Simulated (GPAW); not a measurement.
Entries from a set of simulations; values are calculated unless marked as measured.

```xyz
3
Lattice="3.781 0.000 0.000 -1.890 3.274 0.000 0.000 0.000 19.070" Properties=species:S:1:pos:R:3 subject="Work function of 1T-SnSSe monolayer at several levels" method="GPAW, PAW setups; slab in vacuum (and 2 further levels or steps)" program="GPAW 26.7.0" settings_of_one_run="mode pw, cutoff 400 eV, PBE, k mesh (9, 9), fermi-dirac smearing, smearing width 0.05 eV, nbands 200, dipole on, probe 5.8 Å, vac 8 Å" cost="9 runs, 15 min in all on 1 thread of Arm Neoverse V1, shared host (the runs of this entry)" notes="The levels nearest the Fermi level on the mesh lie 1.04 eV apart, so the slab is gapped there: the smearing puts the Fermi level inside the gap, and from either face the ionisation energy is the work function plus 0.52 eV. Both are Kohn-Sham levels on the mesh, and semilocal gaps are too small, so the affinity tends to come out too large and the ionisation energy too small. Work functions of a gapped slab move with the place of the Fermi level in the gap; over the runs without a planted fault the highest filled level on the mesh lies 6.31 (lcao) to 6.78 eV (vdW-DF2) under the upper vacuum level. The relaxation of atoms and cell ran in a fully periodic cell without the dipole layer, so the atoms of this polar layer felt a small spurious field. The layer’s cell and atoms come from the relaxation; spin-orbit coupling and temperature are left out." work_function_upper_and_lower_face_fermi_level_placed_in_the_gap_by_the_smearing="5.892 and 5.559 eV" ionisation_energy_from_the_upper_face_highest_filled_level_on_the_mesh="6.42 eV" electron_affinity_from_the_upper_face_lowest_empty_kohn_sham_level_on_the_mesh="5.38 eV" dipole_along_the_normal="-0.0229 e Å"
Se    1.890    1.091    8.000
Sn    0.000    0.000    9.613
S     0.000    2.183   11.070
```

[Logs are printed without paths, hosts, clocks, repeated set-up lines and the standing remarks that a program may print on its own settings, such as how far it seeks lower states.]

[Hosts, paths, dates, database ids (printed as entryN), source tags and the programs' standing remarks are cut or masked in the printed files.]
